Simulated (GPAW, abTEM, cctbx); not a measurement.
# W with Ti on a W site: the scripts behind a bonding study

Short scripts, each with its output. The cell is our own: W with Ti on a W site, neutral, in a cell of 16 atoms, repeated periodically, so this is a dense ordered array of defects; cell and atoms are relaxed.

## Step 1: Build the all-electron density and subtract free atoms

```text
cell
1.0
     6.353176790    0.000000000    0.000000000
     0.000000000    6.353176790    0.000000000
     0.000000000    0.000000000    6.353176790
W Ti
15 1
Direct
0.250985230 0.250985230 0.250985230
0.000000000 0.000000000 0.500000000
0.250985230 0.250985230 0.749014770
0.000000000 0.500000000 0.000000000
0.250985230 0.749014770 0.250985230
0.000000000 0.500000000 0.500000000
0.250985230 0.749014770 0.749014770
0.500000000 0.000000000 0.000000000
0.749014770 0.250985230 0.250985230
0.500000000 0.000000000 0.500000000
0.749014770 0.250985230 0.749014770
0.500000000 0.500000000 0.000000000
0.749014770 0.749014770 0.250985230
0.500000000 0.500000000 0.500000000
0.749014770 0.749014770 0.749014770
0.000000000 0.000000000 0.000000000
```

```python
import numpy as np
from ase.io import read
from ase.units import Bohr
from gpaw import GPAW, PW, FermiDirac
from gpaw.calculator import GPAW as OldGPAW
from gpaw.mpi import serial_comm, world
from scipy.special import erfc
from scipy.spatial import cKDTree

atoms = read("cell.vasp")
atoms.calc = GPAW(mode=PW(450), xc="PBE", kpts={"size": (3, 3, 3), "gamma": True},
                 occupations=FermiDirac(0.1), maxiter=120, symmetry={"tolerance": 1e-5}, txt="scf.txt")
atoms.get_potential_energy()
rho = atoms.calc.get_all_electron_density(gridrefinement=2)
moments = atoms.get_magnetic_moments() if atoms.calc.get_number_of_spins() == 2 else np.zeros(len(atoms))
total = atoms.get_magnetic_moment() if moments.any() else 0.0
if world.rank == 0:
    free = OldGPAW(mode=PW(450), xc="PBE", txt=None, communicator=serial_comm)
    neutral = atoms.copy()
    neutral.set_initial_magnetic_moments(None)
    free.initialize(neutral)
    free.set_positions(neutral)
    drho = rho - free.get_all_electron_density(gridrefinement=2)
    # GPAW starts from confined atoms: exchange their smooth part for that of the datasets' free atoms
    h = np.stack(np.meshgrid(*[np.fft.fftfreq(n, 1 / n) for n in drho.shape], indexing="ij"), -1)
    gabs = np.linalg.norm(h @ atoms.cell.reciprocal(), axis=-1)
    tails = np.fft.fftn(free.get_pseudo_density(gridrefinement=2))
    g, form, v0 = np.linspace(0, gabs.max(), 1500), {}, 0
    for e in set(atoms.symbols):
        idx = atoms.symbols.search(e)
        d = free.setups[idx[0]].data
        r, w = d.rgd.r_g * Bohr, d.rgd.r_g**2 * d.rgd.dr_g
        j0 = np.sinc(2 * g[:, None] * r)
        smooth = sum(f * p**2 for f, p in zip(d.f_j, d.phit_jg)) + np.sqrt(4 * np.pi) * d.nct_g
        full = sum(f * p**2 for f, p in zip(d.f_j, d.phi_jg)) + np.sqrt(4 * np.pi) * d.nc_g
        phase = sum(np.exp(-2j * np.pi * h @ s) for s in atoms.get_scaled_positions()[idx])
        tails -= np.interp(gabs, g, j0 @ (smooth * w)) * phase * drho.size / atoms.get_volume()
        form[e] = j0 @ (full * w)
        v0 += 2 * np.pi / 3 * 14.3996 * (full * w * r**2).sum() * len(idx)  # V A^3
    tails *= 0.5 * erfc((gabs - 1.8) / 0.25)  # the tails differ at long wavelengths alone
    drho += np.fft.ifftn(tails).real  # crystal minus superposed spherical free atoms
    np.save("drho.npy", drho)
    dv = atoms.get_volume() / drho.size
    print("grid", drho.shape, " electrons %.3f" % (rho.sum() * dv), " moved by bonding %.3f e" % (abs(drho).sum() * dv / 2))
    pts = np.indices(drho.shape).reshape(3, -1).T / drho.shape @ atoms.cell
    shifts = (np.indices((3, 3, 3)).reshape(3, -1).T - 1) @ atoms.cell
    images = (atoms.positions[None] + shifts[:, None]).reshape(-1, 3)
    dist, idx = cKDTree(images).query(pts, k=4)
    out = drho.ravel()[dist[:, 0] > 0.5]
    print("deformation density beyond 0.5 A of the nuclei: max %.3f, min %.3f e/A^3" % (out.max(), out.min()))
    tie = dist < dist[:, :1] + 1e-4
    q = -np.bincount((idx % len(atoms))[tie], (drho.ravel()[:, None] / tie.sum(1, keepdims=True) * tie)[tie], len(atoms)) * dv
    print("atom        x       y       z   Voronoi charge  moment")
    for a, s, c, m in zip(atoms, atoms.get_scaled_positions(), q, moments):
        print("%-2s%-3d %7.4f %7.4f %7.4f %10.3f %10.2f" % (a.symbol, a.index + 1, *s, c, m))
    np.savez("free.npz", g=g, **form)
    print("mean inner potential of superposed free atoms %.3f V" % (v0 / atoms.get_volume()))
    print("total magnetic moment %.3f muB" % total)
```

```console
$ OMP_NUM_THREADS=1 mpirun -n 8 gpaw python run.py > gpaw.log
```

```text
grid (64, 64, 64)  electrons 1132.000  moved by bonding 4.876 e
deformation density beyond 0.5 A of the nuclei: max 0.089, min -0.227 e/A^3
atom        x       y       z   Voronoi charge  moment
W 1    0.2510  0.2510  0.2510      0.004       0.00
W 2    0.0000  0.0000  0.5000     -0.005       0.00
W 3    0.2510  0.2510  0.7490      0.004       0.00
W 4    0.0000  0.5000  0.0000     -0.005       0.00
W 5    0.2510  0.7490  0.2510      0.004       0.00
W 6    0.0000  0.5000  0.5000      0.026       0.00
W 7    0.2510  0.7490  0.7490      0.004       0.00
W 8    0.5000  0.0000  0.0000     -0.005       0.00
W 9    0.7490  0.2510  0.2510      0.004       0.00
W 10   0.5000  0.0000  0.5000      0.026       0.00
W 11   0.7490  0.2510  0.7490      0.004       0.00
W 12   0.5000  0.5000  0.0000      0.026       0.00
W 13   0.7490  0.7490  0.2510      0.004       0.00
W 14   0.5000  0.5000  0.5000      0.040       0.00
W 15   0.7490  0.7490  0.7490      0.004       0.00
Ti16   0.0000  0.0000  0.0000     -0.139       0.00
mean inner potential of superposed free atoms 36.035 V
total magnetic moment 0.000 muB
```

Time: 70 s on 8 cores of Arm Neoverse N1 (shared host), peak memory 2.2 GiB.

## Step 2: Fourier-transform the difference

```python
from cctbx import adptbx, crystal, miller, xray
from cctbx.eltbx import tiny_pse
import numpy as np

cs = crystal.symmetry(unit_cell=(6.3532, 6.3532, 6.3532, 90, 90, 90), space_group_symbol='Hall: -P 4 2 3')  # Pm-3m
atoms = [  # label, site, U (iso, or U11 U22 U33 U12 U13 U23 in A^2), occupancy
    ("W1", (0.25099, 0.25099, 0.25099), 0.0000, 1),
    ("W2", (0, 0, 0.5), 0.0000, 1),
    ("W3", (0, 0.5, 0.5), 0.0000, 1),
    ("W4", (0.5, 0.5, 0.5), 0.0000, 1),
    ("Ti1", (0, 0, 0), 0.0000, 1),
]
xs = xray.structure(crystal_symmetry=cs)
for label, site, u, occ in atoms:
    u = adptbx.u_cif_as_u_star(cs.unit_cell(), u) if isinstance(u, tuple) else u
    xs.add_scatterer(xray.scatterer(label, site=site, u=u, occupancy=occ))
xs.scattering_type_registry(table="wk1995")
drho = np.load("drho.npy")
T = np.array([[1, 0, 0], [0, 1, 0], [0, 0, 1]])  # conventional axes in terms of the primitive ones
dF = np.fft.ifftn(drho) * 256.43236  # electrons a conventional cell, indexed by primitive hkl
ms = miller.build_set(cs, anomalous_flag=False, d_min=0.9).sort("resolution")
iam = ms.structure_factors_from_scatterers(xs, algorithm="direct").f_calc()
p1 = xs.expand_to_p1()
z = np.array([tiny_pse.table(sc.scattering_type).atomic_number() for sc in p1.scatterers()])
x = np.array(p1.sites_frac())
free = np.load("free.npz")
print("static structure factors of the conventional cell: F in electrons, V (Mott-Bethe) in volts")
print("   h  k  l      d  |F| table  |F| free   |F| DFT   change   |V| free  |V| DFT  change %")
for h, d, table in list(zip(ms.indices(), ms.d_spacings().data(), iam.data()))[:18]:
    df = dF[tuple(np.rint(np.linalg.solve(T, h)).astype(int))]
    phase = np.exp(2j * np.pi * x @ h)
    f = sum(np.interp(1 / d, free["g"], free[sc.scattering_type]) * p for sc, p in zip(p1.scatterers(), phase))
    fz = (z * phase).sum()
    c = 14.3996 * d * d / (np.pi * cs.unit_cell().volume())
    v0, v1 = abs(fz - f) * c, abs(fz - f - df) * c
    print("%4d%3d%3d %7.4f %9.3f %9.3f %9.3f %8.3f %9.3f %8.3f %8s" % (h + (d, abs(table), abs(f), abs(f + df), abs(f + df) - abs(f), v0, v1, "%.1f" % (100 * (v1 / v0 - 1)) if v0 > 0.02 else "-")))
```

```console
$ python run.py
```

```text
static structure factors of the conventional cell: F in electrons, V (Mott-Bethe) in volts
   h  k  l      d  |F| table  |F| free   |F| DFT   change   |V| free  |V| DFT  change %
   0  1  0  6.3532    54.569    54.502    54.417   -0.086     0.851    0.913      7.3
   0  1  1  4.4924    49.994    49.940    49.845   -0.096     0.735    0.769      4.7
   1  1  1  3.6680    49.065    49.043    48.975   -0.068     0.711    0.728      2.3
   0  2  0  3.1766    48.166    48.164    48.134   -0.029     0.684    0.689      0.8
   0  2  1  2.8412    44.240    44.245    44.206   -0.038     0.588    0.593      0.9
   1  2  1  2.5937    46.761    46.755    46.737   -0.018     0.633    0.636      0.3
   0  2  2  2.2462   928.600   927.165   924.948   -2.217    18.464   18.664      1.1
   1  2  2  2.1177    47.955    47.891    47.893    0.001     0.624    0.624     -0.0
   0  3  0  2.1177    36.025    35.982    35.859   -0.123     0.399    0.408      2.5
   0  3  1  2.0091    44.511    44.436    44.399   -0.037     0.551    0.553      0.5
   1  3  1  1.9156    43.963    43.876    43.829   -0.047     0.533    0.536      0.6
   2  2  2  1.8340    43.386    43.290    43.297    0.006     0.515    0.515     -0.1
   0  3  2  1.7621    51.500    51.380    51.398    0.018     0.647    0.646     -0.2
   1  3  2  1.6980    42.553    42.449    42.457    0.008     0.489    0.488     -0.1
   0  4  0  1.5883   831.541   829.845   828.566   -1.279    13.616   13.674      0.4
   2  3  2  1.5409    33.329    33.245    33.287    0.041     0.327    0.325     -0.5
   0  4  1  1.5409    44.065    43.961    43.917   -0.044     0.497    0.499      0.4
   0  3  3  1.4975    40.849    40.755    40.786    0.031     0.442    0.441     -0.3
```

Time: 0.63 s on 1 core of Arm Neoverse N1 (shared host), peak memory 0.08 GiB.

## Step 3: Propagate a plane wave with and without the bonding term

```python
import abtem
import numpy as np
from ase.build import make_supercell
from ase.io import read

abtem.config.set({"dask.lazy": False, "fft": "fftw", "diagnostics.progress_bar": False})
M = [[0, -1, 0], [1, 0, 0], [0, 0, 1]]  # rows: x, y and beam direction in the primitive cell's axes
unit = make_supercell(read("cell.vasp"), M)
unit.set_cell(list(unit.cell.lengths()) + [90, 90, 90], scale_atoms=True)
unit.positions[:, 2] += 0.7941  # keeps atomic planes off the slice boundaries
unit.wrap()
slab = unit * (2, 2, 96)
print(slab.get_chemical_formula(), "| box %.2f x %.2f x %.2f A" % tuple(slab.cell.lengths()))

# change of the potential by bonding, from the DFT deformation density (Poisson's equation term by term)
drho = np.load("drho.npy")
prim = read("cell.vasp")
h = np.stack(np.meshgrid(*[np.fft.fftfreq(n, 1 / n) for n in drho.shape], indexing="ij"), -1).reshape(-1, 3).astype(int)
g2 = ((h @ prim.cell.reciprocal()) ** 2).sum(1)
keep = (g2 > 0) & (g2 < 2.5**2)
shape = (182, 182, 36)
vg = np.zeros(shape, complex)
hm = h[keep] @ np.array(M).T
move = np.exp(-2j * np.pi * hm[:, 2] * (0.7941 / unit.cell[2, 2] - 0.5 / shape[2]))  # the same shift, sampled at mid-points
vg[tuple(hm.T % np.array(shape)[:, None])] = -14.3996 / np.pi * (np.fft.fftn(drho).ravel() / drho.size)[keep] / g2[keep] * move
dV = np.fft.ifftn(vg).real * vg.size
dV = dV.reshape(182, 182, 4, 9).mean(3) * unit.cell[2, 2] / 4  # V A, projected in each slice
dV = np.tile(dV.transpose(2, 0, 1), (96, 2, 2))


def build(atoms):
    p = abtem.Potential(atoms, gpts=(364, 364), slice_thickness=[slab.cell[2, 2] / 384] * 384,
                        parametrization="lobato", projection="infinite", exit_planes=32).build()
    p.array[:] += BONDING * dV
    return p


sigmas = {'W': 0.06, 'Ti': 0.075}  # r.m.s. displacement along each axis, A
u = np.array([sigmas[s] for s in slab.symbols])[:, None]
rng = np.random.default_rng(176)


def potentials():
    for _ in range(3):  # frozen phonons, one configuration at a time
        atoms = slab.copy()
        atoms.positions += u * rng.standard_normal((len(atoms), 3))
        atoms.wrap()
        yield build(atoms)


for label, BONDING in (("IAM", 0.0), ("DFT", 1.0)):
    print("=====", label)
    rng = np.random.default_rng(176)  # the same displacements for both
    potential = build(slab)
    print("grid", potential.gpts, "slices", potential.num_slices)
    thickness = potential.exit_thicknesses
    wave = abtem.PlaneWave(energy=300000)
    dp = np.mean([wave.multislice(p).diffraction_patterns(max_angle="valid").array for p in potentials()], axis=0)
    hkl = [(0, 0, 0), (1, 0, 0), (1, 1, 0), (2, 0, 0), (2, 1, 0), (2, 2, 0), (3, 0, 0)]
    nx, ny = dp.shape[-2:]
    print("intensity of each beam, fraction of the incident wave")
    print("  t (A)" + "".join("%9s" % " ".join(map(str, h)) for h in hkl) + "  diffuse    total")
    grid = np.zeros((nx, ny), bool)
    grid[nx // 2 % 2::2, ny // 2 % 2::2] = True
    for t, a in list(zip(thickness, dp))[1:]:
        idx = [np.rint(np.array(M) @ np.linalg.solve([[1, 0, 0], [0, 1, 0], [0, 0, 1]], h)).astype(int) for h in hkl]
        print("%7.1f" % t + "".join("%9.5f" % a[nx // 2 + i[0] * 2, ny // 2 + i[1] * 2] for i in idx) + "%9.4f%9.4f" % (a[~grid].sum(), a.sum()))
```

```console
$ python run.py
```

```text
Ti384W5760 | box 12.71 x 12.71 x 609.90 A
===== IAM
grid (364, 364) slices 384
intensity of each beam, fraction of the incident wave
  t (A)    0 0 0    1 0 0    1 1 0    2 0 0    2 1 0    2 2 0    3 0 0  diffuse    total
   50.8  0.71279  0.00057  0.00062  0.00039  0.00035  0.02096  0.00024   0.0717   0.9895
  101.7  0.43553  0.00122  0.00082  0.00075  0.00038  0.04032  0.00021   0.1413   0.9762
  152.5  0.22393  0.00341  0.00185  0.00127  0.00077  0.04890  0.00018   0.2396   0.9578
  203.3  0.11540  0.00692  0.00461  0.00214  0.00156  0.03969  0.00038   0.3265   0.9381
  254.1  0.11257  0.01107  0.00628  0.00310  0.00209  0.01855  0.00037   0.3907   0.9211
  305.0  0.14329  0.01447  0.00729  0.00309  0.00170  0.00457  0.00021   0.4273   0.9074
  355.8  0.15047  0.01583  0.00772  0.00307  0.00115  0.00172  0.00016   0.4371   0.8962
  406.6  0.10992  0.01508  0.00601  0.00251  0.00053  0.00652  0.00034   0.4458   0.8852
  457.4  0.05410  0.01213  0.00468  0.00171  0.00020  0.01283  0.00049   0.4640   0.8724
  508.3  0.02189  0.00875  0.00281  0.00133  0.00040  0.01418  0.00069   0.4869   0.8587
  559.1  0.02493  0.00595  0.00178  0.00105  0.00097  0.01153  0.00081   0.5063   0.8452
  609.9  0.04985  0.00344  0.00082  0.00100  0.00127  0.00584  0.00068   0.5178   0.8326
===== DFT
grid (364, 364) slices 384
intensity of each beam, fraction of the incident wave
  t (A)    0 0 0    1 0 0    1 1 0    2 0 0    2 1 0    2 2 0    3 0 0  diffuse    total
   50.8  0.70531  0.00066  0.00066  0.00040  0.00035  0.02205  0.00024   0.0719   0.9894
  101.7  0.41759  0.00139  0.00092  0.00078  0.00040  0.04236  0.00021   0.1433   0.9759
  152.5  0.20191  0.00374  0.00205  0.00131  0.00085  0.05087  0.00018   0.2441   0.9570
  203.3  0.09987  0.00748  0.00499  0.00219  0.00172  0.03990  0.00039   0.3321   0.9370
  254.1  0.10646  0.01177  0.00670  0.00318  0.00227  0.01765  0.00036   0.3954   0.9200
  305.0  0.14035  0.01517  0.00764  0.00315  0.00181  0.00402  0.00020   0.4292   0.9067
  355.8  0.14352  0.01630  0.00779  0.00310  0.00117  0.00215  0.00018   0.4378   0.8955
  406.6  0.09839  0.01524  0.00582  0.00245  0.00052  0.00767  0.00038   0.4476   0.8844
  457.4  0.04380  0.01186  0.00435  0.00161  0.00020  0.01376  0.00057   0.4675   0.8711
  508.3  0.01832  0.00824  0.00244  0.00121  0.00050  0.01417  0.00079   0.4907   0.8573
  559.1  0.02915  0.00529  0.00141  0.00097  0.00109  0.01050  0.00088   0.5087   0.8439
  609.9  0.05722  0.00291  0.00058  0.00092  0.00134  0.00472  0.00072   0.5180   0.8317
```

Time: 1.7 min.

## Step 4: Rock the beam across one reflection

```python
import abtem
import numpy as np
from ase.build import make_supercell
from ase.io import read

abtem.config.set({"dask.lazy": False, "fft": "fftw", "diagnostics.progress_bar": False})
M = [[0, -1, 0], [1, 0, 0], [0, 0, 1]]  # rows: x, y and beam direction in the primitive cell's axes
unit = make_supercell(read("cell.vasp"), M)
unit.set_cell(list(unit.cell.lengths()) + [90, 90, 90], scale_atoms=True)
unit.positions[:, 2] += 0.7941  # keeps atomic planes off the slice boundaries
unit.wrap()
slab = unit * (1, 1, 112)
print(slab.get_chemical_formula(), "| box %.2f x %.2f x %.2f A" % tuple(slab.cell.lengths()))

# change of the potential by bonding, from the DFT deformation density (Poisson's equation term by term)
drho = np.load("drho.npy")
prim = read("cell.vasp")
h = np.stack(np.meshgrid(*[np.fft.fftfreq(n, 1 / n) for n in drho.shape], indexing="ij"), -1).reshape(-1, 3).astype(int)
g2 = ((h @ prim.cell.reciprocal()) ** 2).sum(1)
keep = (g2 > 0) & (g2 < 2.5**2)
shape = (142, 142, 36)
vg = np.zeros(shape, complex)
hm = h[keep] @ np.array(M).T
move = np.exp(-2j * np.pi * hm[:, 2] * (0.7941 / unit.cell[2, 2] - 0.5 / shape[2]))  # the same shift, sampled at mid-points
vg[tuple(hm.T % np.array(shape)[:, None])] = -14.3996 / np.pi * (np.fft.fftn(drho).ravel() / drho.size)[keep] / g2[keep] * move
dV = np.fft.ifftn(vg).real * vg.size
dV = dV.reshape(142, 142, 4, 9).mean(3) * unit.cell[2, 2] / 4  # V A, projected in each slice
dV = np.tile(dV.transpose(2, 0, 1), (112, 1, 1))


def build(atoms):
    p = abtem.Potential(atoms, gpts=(142, 142), slice_thickness=[slab.cell[2, 2] / 448] * 448,
                        parametrization="lobato", projection="infinite", exit_planes=112).build()
    p.array[:] += BONDING * dV
    return p


def potentials():
    yield build(slab)  # atoms at rest


for label, BONDING in (("IAM", 0.0), ("DFT", 1.0)):
    print("=====", label)
    potential = build(slab)
    print("grid", potential.gpts, "slices", potential.num_slices)
    thickness = potential.exit_thicknesses
    h = np.array(M) @ np.linalg.solve(np.array([[1, 0, 0], [0, 1, 0], [0, 0, 1]]), [2, 2, 0])
    ix, iy = round(h[0]) * 1, round(h[1]) * 1
    gxy = h[:2] / unit.cell.lengths()[:2]
    along = gxy / np.hypot(*gxy)
    across = np.array([-along[1], along[0]])
    bragg = 500 * abtem.PlaneWave(energy=300000).wavelength * np.hypot(*gxy)
    print("Bragg angle %.3f mrad; beam tilted 46 mrad off the zone axis across the row" % bragg)
    print("dark-field intensity of 2 2 0 against tilt along the row, in Bragg angles")
    print("  t (A)" + "".join("%8.2f" % s for s in [0.2, 0.4, 0.6, 0.8, 1.0, 1.2, 1.4, 1.6, 1.8, 2.0, 2.2, 2.4, 2.6]))
    rows = []
    row = [(n * ix, n * iy) for n in range(-8, 9)]
    for s in [0.2, 0.4, 0.6, 0.8, 1.0, 1.2, 1.4, 1.6, 1.8, 2.0, 2.2, 2.4, 2.6]:
        tilt = -s * bragg * along + 46 * across
        dp = abtem.PlaneWave(energy=300000, tilt=tuple(tilt)).multislice(potential).diffraction_patterns(max_angle="valid").array
        rows.append(dp[:, dp.shape[1] // 2 + ix, dp.shape[2] // 2 + iy])
        if s == 1.0:
            cx, cy = dp.shape[1] // 2, dp.shape[2] // 2
            share = sum(dp[:, cx + i, cy + j] for i, j in row if abs(i) < cx and abs(j) < cy) / dp.sum(axis=(1, 2))
            total = dp.sum(axis=(1, 2))
    for t, a in list(zip(thickness, np.array(rows).T))[1:]:
        print("%7.1f" % t + "".join("%8.4f" % v for v in a))
    print("at the Bragg tilt, share in the row:", share[1:].round(3).tolist(), "total:", total[1:].round(3).tolist())
```

```console
$ python run.py
```

```text
Ti112W1680 | box 6.35 x 6.35 x 711.56 A
===== IAM
grid (142, 142) slices 448
Bragg angle 4.382 mrad; beam tilted 46 mrad off the zone axis across the row
dark-field intensity of 2 2 0 against tilt along the row, in Bragg angles
  t (A)    0.20    0.40    0.60    0.80    1.00    1.20    1.40    1.60    1.80    2.00    2.20    2.40    2.60
  177.9  0.1035  0.1339  0.1826  0.2479  0.2814  0.2472  0.1812  0.1336  0.1029  0.0734  0.0573  0.0753  0.0970
  355.8  0.0813  0.1834  0.3461  0.3532  0.3843  0.3520  0.3469  0.1799  0.0824  0.1618  0.2327  0.1513  0.0919
  533.7  0.0820  0.0906  0.2394  0.0863  0.0966  0.0845  0.2421  0.0911  0.0783  0.1830  0.2397  0.0966  0.0294
  711.6  0.1095  0.0397  0.1290  0.0773  0.1027  0.0811  0.1310  0.0423  0.1065  0.1325  0.1904  0.0160  0.1048
at the Bragg tilt, share in the row: [0.671999990940094, 0.4869999885559082, 0.40799999237060547, 0.5019999742507935] total: [0.9829999804496765, 0.9729999899864197, 0.9639999866485596, 0.949999988079071]
===== DFT
grid (142, 142) slices 448
Bragg angle 4.382 mrad; beam tilted 46 mrad off the zone axis across the row
dark-field intensity of 2 2 0 against tilt along the row, in Bragg angles
  t (A)    0.20    0.40    0.60    0.80    1.00    1.20    1.40    1.60    1.80    2.00    2.20    2.40    2.60
  177.9  0.0984  0.1268  0.1731  0.2363  0.2690  0.2356  0.1717  0.1265  0.0978  0.0711  0.0592  0.0810  0.1044
  355.8  0.0768  0.1721  0.3418  0.3478  0.3806  0.3466  0.3424  0.1688  0.0779  0.1538  0.2419  0.1575  0.0970
  533.7  0.0705  0.0913  0.2472  0.0905  0.1057  0.0885  0.2497  0.0916  0.0671  0.1750  0.2544  0.0941  0.0317
  711.6  0.0988  0.0366  0.1268  0.0640  0.0868  0.0675  0.1289  0.0391  0.0957  0.1403  0.1920  0.0136  0.1111
at the Bragg tilt, share in the row: [0.6669999957084656, 0.48100000619888306, 0.40299999713897705, 0.49000000953674316] total: [0.9829999804496765, 0.9729999899864197, 0.9639999866485596, 0.949999988079071]
```

Time: 95 s.

[Outputs are excerpts: Python notices, other lines and further rows are left out; steps that failed or that the build refused (PBEsol, TPSS) are not shown.]

[Logs are printed without paths, hosts, clocks, repeated set-up lines and the standing remarks that a program may print on its own settings, such as how far it seeks lower states.]
